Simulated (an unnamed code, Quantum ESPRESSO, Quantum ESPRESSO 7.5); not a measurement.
**tetragonal ZnSe, 1 layer: biaxial strain by an ASE script**

Aim: band edges, gap and stiffness of tetragonal ZnSe, 1 layer under biaxial strain.

Method: plane-wave DFT, PBE, GBRV ultrasoft pseudopotentials (geometry by the unnamed code with PAW datasets; geometry under PBE), in Quantum ESPRESSO 7.5.

Report form: the programs' logs are mostly left out.

## 1. Set-up

The cell holds 4 atoms: 2 Se and 2 Zn. Cell: a = 4.000 Å, b = 4.000 Å, c = 17.686 Å, α = 90.0°, β = 90.0°, γ = 90.0°. It derives from ZnSe. Vacuum lies along c.

## 2. Geometry from the unnamed code

The geometry comes first, from a plane-wave PAW code, so that the later runs on this slab share one structure.

Contents of input.yaml:

```yaml
crystal:
  lattice:
    - [4.0, 0.0, 0.0]
    - [0.0, 4.0, 0.0]
    - [0.0, 0.0, 17.6857259726]
  atoms:
    - { symbol: Se, position: [0.5, 0.0, 0.4240708022] }
    - { symbol: Zn, position: [0.0, 0.0, 0.5] }
    - { symbol: Zn, position: [0.5, 0.5, 0.5] }
    - { symbol: Se, position: [0.0, 0.5, 0.5759291978] }
kpoints:
  mp_grid: { grid: [8, 8, 1] }
hamiltonian:
  xc: pbe
scf:
  occupations: { method: fermi_dirac, width: 0.05 }
  convergence: { dr2_threshold: 1.0e-08 }
efield:
  axis: 3
  dipole_correction: true
  ramp_position: 0.97
  ramp_width: 0.04
relax:
  f_tol: 0.01
  cell: { fix: [c, alpha, beta] }
output:
  write_potential: true
  write_density: true
  volumetric_format: npy
```

Command:

```bash
dft run input.yaml --threads 4 --pin off --max-ram 8192MiB --backend cpu --events-out ev --progress --plain --runs-dir out
```

Wall time 14 s (4 threads of Arm Neoverse V2, shared host); peak memory 0.63 GiB; 55 s of CPU time.

The steps of the relaxation:

| step | energy less that of the first step (eV) | largest force component (eV/Å) | pressure (GPa) | volume (Å³) |
| --- | --- | --- | --- | --- |
| 1 | 0.0000 | 2.0857 | 3.12 | 282.97 |
| 2 | -0.3889 | 0.3810 | 0.73 | 287.98 |
| 3 | -0.4110 | 0.0580 | 0.20 | 292.50 |
| 4 | -0.4133 | 0.0062 | 0.02 | 295.91 |
| 5* | -0.4149 | 0.0069 | 0.01 | 295.91 |

Relaxation steps marked * repeat the geometry before them on a plane-wave basis chosen anew for their cell, so energy and pressure can jump there.

Forces are held to the 8 operations that the run works with; a distortion that breaks them can't arise in this run.

| cell as run | before | after | change |
| --- | --- | --- | --- |
| a (Å) | 4.000 | 4.090 | +2.3 % |
| b (Å) | 4.000 | 4.090 | +2.3 % |

The atoms that moved most (Å, along periodic axes as changes of fractional coordinates times the final cell, across vacuum about the mean position):

| atom | dx | dy | dz | length |
| --- | --- | --- | --- | --- |
| Se1 | 0.000 | 0.000 | -0.153 | 0.153 |
| Se4 | 0.000 | 0.000 | 0.153 | 0.153 |

Final coordinates:

```xyz
4
Lattice="4.0905 0.0000 0.0000 0.0000 4.0905 0.0000 0.0000 0.0000 17.6857" Properties=species:S:1:pos:R:3
Se    2.0452    0.0000    7.3468
Zn    0.0000    0.0000    8.8429
Zn    2.0452    2.0452    8.8429
Se    0.0000    2.0452   10.3389
```

This step gave:

| Property | Result |
| --- | --- |
| free energy | -17578.4283 eV |
| Fermi energy | -1.015 eV |
| gap by band count | 2.165 eV |
| symmetry operations | 8 |
| dipole along the normal | 6.17e-5 e·Å |
| vacuum level at the upper face over a Fermi level inside the gap | 4.863 eV |
| vacuum level at the lower face over a Fermi level inside the gap | 4.864 eV |

## 3. The script

Under ESM bc1 levels count from the vacuum, or from the mean of the two vacuum levels where the sheet has a dipole, so band edges at unlike strains can be compared.

Level of this step: plane-wave DFT, PBE, GBRV ultrasoft pseudopotentials (Quantum ESPRESSO 7.5).

Contents of run.py:

```python
import json
import numpy as np
from ase import Atoms
from ase.calculators.espresso import Espresso, EspressoProfile

profile = EspressoProfile(command='mpirun -n 4 pw.x -nk 4', pseudo_dir='../pseudo')
pseudopotentials = {'Se': 'se_pbe_v1.uspp.F.UPF', 'Zn': 'zn_pbe_v1.uspp.F.UPF'}
system = {'ecutwfc': 40, 'ecutrho': 200, 'occupations': 'smearing', 'smearing': 'fd', 'degauss': 0.002}


def calculator(name, kpts, **extra):
    data = dict(control=dict(tprnfor=True, verbosity='high', disk_io='none'),
                system=system | extra,
                electrons=dict(conv_thr=1e-09, mixing_beta=0.4, mixing_mode='plain',
                               electron_maxstep=100))
    return Espresso(profile=profile, directory=name, pseudopotentials=pseudopotentials, kpts=kpts, input_data=data)


def centre(atoms):
    z = atoms.positions[:, 2]
    atoms.positions[:, 2] -= (z.max() + z.min()) / 2  # ESM wants the slab about z = 0
    return atoms

sheet = Atoms(
    ['Se', 'Zn', 'Zn', 'Se'],
    scaled_positions=[
        [0.5000000000, 0.0000000000, 0.4154087082],
        [0.0000000000, 0.0000000000, 0.5000000543],
        [0.5000000000, 0.5000000000, 0.5000000543],
        [0.0000000000, 0.5000000000, 0.5845911832]],
    cell=[
        [4.090458409007, 0.000000000000, 0.000000000000],
        [0.000000000000, 4.090458409007, 0.000000000000],
        [0.000000000000, 0.000000000000, 17.685725972600]],
    pbc=True)

rows = []
for strain in [-0.03, -0.015, 0.0, 0.015, 0.03]:
    atoms = sheet.copy()
    atoms.set_cell(sheet.cell.array * [[1 + strain], [1 + strain], [1]], scale_atoms=True)
    atoms = centre(atoms)
    atoms.calc = calculator(f's{strain:+.3f}', (10, 10, 1), assume_isolated='esm', esm_bc='bc1', nbnd=30)
    energy = atoms.get_potential_energy()
    levels = np.array([atoms.calc.get_eigenvalues(kpt=i) for i in range(len(atoms.calc.get_ibz_k_points()))])
    top, bottom = levels[:, 25].max(), levels[:, 26].min()
    direct = (levels[:, 26] - levels[:, 25]).min()
    rows.append([strain, energy, top, bottom, direct])
    print(f'strain {strain:+.3f}: E = {energy:.5f} eV, valence top {top:.3f}, conduction bottom {bottom:.3f}, '
          f'gap {bottom - top:.3f}, least direct gap {direct:.3f} eV')

x, energy, top, bottom, direct = np.array(rows).T
area = np.linalg.norm(np.cross(*sheet.cell[:2]))
stiffness = np.polyfit(x, energy, 2)[0] / area * 16.0218  # C11 + C12, heights clamped
print(f'valence and conduction edges move by {np.polyfit(x, top, 1)[0]:.2f} and {np.polyfit(x, bottom, 1)[0]:.2f} eV per unit biaxial strain')
print(f'C11 + C12 with clamped heights: {stiffness:.1f} N/m')
json.dump(dict(rows=rows, stiffness=stiffness), open('result.json', 'w'))
```

Command:

```bash
OMP_NUM_THREADS=1 python run.py
```

Numbers from this step:

```
biaxial stiffness : 73.85 N/m
```

The band edge from the vacuum level by biaxial strain:

| biaxial strain (%) | valence top (eV) | conduction bottom (eV) |
| --- | --- | --- |
| -3.00 | -5.83 | -3.41 |
| -1.50 | -5.91 | -3.63 |
| 0.00 | -5.99 | -3.83 |
| 1.50 | -6.05 | -4.02 |
| 3.00 | -6.12 | -4.21 |

Table of gap by biaxial strain:

| biaxial strain (%) | on the mesh (eV) | least direct (eV) |
| --- | --- | --- |
| -3.00 | 2.42 | 2.42 |
| -1.50 | 2.28 | 2.28 |
| 0.00 | 2.16 | 2.16 |
| 1.50 | 2.03 | 2.03 |
| 3.00 | 1.91 | 1.91 |

Energy over the lowest against biaxial strain:

| biaxial strain (%) | energy over the lowest (meV) |
| --- | --- |
| -3.00 | 82.4 |
| -1.50 | 21.8 |
| 0.00 | 0 |
| 1.50 | 12.8 |
| 3.00 | 56.4 |

## 4. Running the series: PBE, SSSP efficiency

Level of this step: plane-wave DFT, PBE, SSSP efficiency pseudopotentials (Quantum ESPRESSO 7.5).

run.py is the input of step 3 with these lines changed:

```diff
@@ -6,4 +6,4 @@
 profile = EspressoProfile(command='mpirun -n 4 pw.x -nk 4', pseudo_dir='../pseudo')
-pseudopotentials = {'Se': 'se_pbe_v1.uspp.F.UPF', 'Zn': 'zn_pbe_v1.uspp.F.UPF'}
-system = {'ecutwfc': 40, 'ecutrho': 200, 'occupations': 'smearing', 'smearing': 'fd', 'degauss': 0.002}
+pseudopotentials = {'Se': 'Se_pbe_v1.uspp.F.UPF', 'Zn': 'Zn_pbe_v1.uspp.F.UPF'}
+system = {'ecutwfc': 45, 'ecutrho': 360, 'occupations': 'smearing', 'smearing': 'fd', 'degauss': 0.002}
```

Command:

```bash
OMP_NUM_THREADS=1 python run.py
```

This step gave:

```
biaxial stiffness : 73.86 N/m
```

Table of band edge from the vacuum level by biaxial strain:

| biaxial strain (%) | valence top (eV) | conduction bottom (eV) |
| --- | --- | --- |
| -3.00 | -5.83 | -3.41 |
| -1.50 | -5.91 | -3.63 |
| 0.00 | -5.99 | -3.83 |
| 1.50 | -6.05 | -4.02 |
| 3.00 | -6.12 | -4.20 |

Table of gap by biaxial strain:

| biaxial strain (%) | on the mesh (eV) | least direct (eV) |
| --- | --- | --- |
| -3.00 | 2.42 | 2.42 |
| -1.50 | 2.29 | 2.29 |
| 0.00 | 2.16 | 2.16 |
| 1.50 | 2.03 | 2.03 |
| 3.00 | 1.91 | 1.91 |

The energy over the lowest by biaxial strain:

| biaxial strain (%) | energy over the lowest (meV) |
| --- | --- |
| -3.00 | 82.2 |
| -1.50 | 21.7 |
| 0.00 | 0 |
| 1.50 | 12.9 |
| 3.00 | 56.6 |

## 5. The arithmetic

Under equal strain ε in the plane, E = A (C11 + C12) ε². From the points at ±1.5 %: d²E/dε² = (21.78 + 12.80 − 2 × 0.00) meV / 0.015² = 154 eV, and 154/(2 × 16.732 Å²) × 16.02 = 74 N/m.

## 6. What came out

```json
{"C11 + C12, heights clamped, PBE, GBRV ultrasoft": "74 N/m", "gap on the mesh at zero strain, PBE, GBRV ultrasoft": "2.16 eV", "valence top below the vacuum at zero strain, PBE, GBRV ultrasoft": "5.99 eV", "shift of the valence top per unit biaxial strain, PBE, GBRV ultrasoft": "-4.8 eV", "shift of the conduction bottom per unit biaxial strain, PBE, GBRV ultrasoft": "-13.2 eV", "C11 + C12, heights clamped, PBE, SSSP efficiency": "74 N/m", "gap on the mesh at zero strain, PBE, SSSP efficiency": "2.16 eV", "valence top below the vacuum at zero strain, PBE, SSSP efficiency": "5.99 eV", "shift of the valence top per unit biaxial strain, PBE, SSSP efficiency": "-4.8 eV", "shift of the conduction bottom per unit biaxial strain, PBE, SSSP efficiency": "-13.2 eV"}
```

**Reading.** The sheet's biaxial stiffness comes to 74 N/m and its gap at zero strain to 2.16 eV (PBE, GBRV ultrasoft). From −3 % to +3 % the gap on the mesh goes from 2.42 to 1.91 eV; it is direct at every strain. Heights are clamped under strain, which makes a sheet with several atomic planes too stiff. Semilocal gaps are too small. Spin-orbit coupling is left out; depending on the atoms that carry the levels of interest, it can split and shift them by tens to hundreds of meV.

[Logs are printed without paths, hosts, clocks, repeated set-up lines and the standing remarks that a program may print on its own settings, such as how far it seeks lower states.]

[Hosts, paths, dates, database ids (printed as entryN), source tags and the programs' standing remarks are cut or masked in the printed files.]

[Maps of the electrostatic potential energy from the unnamed code leave out the sawtooth potential of an applied field or a dipole correction, so their vacuum need not be flat; planar profiles and work functions include it.]
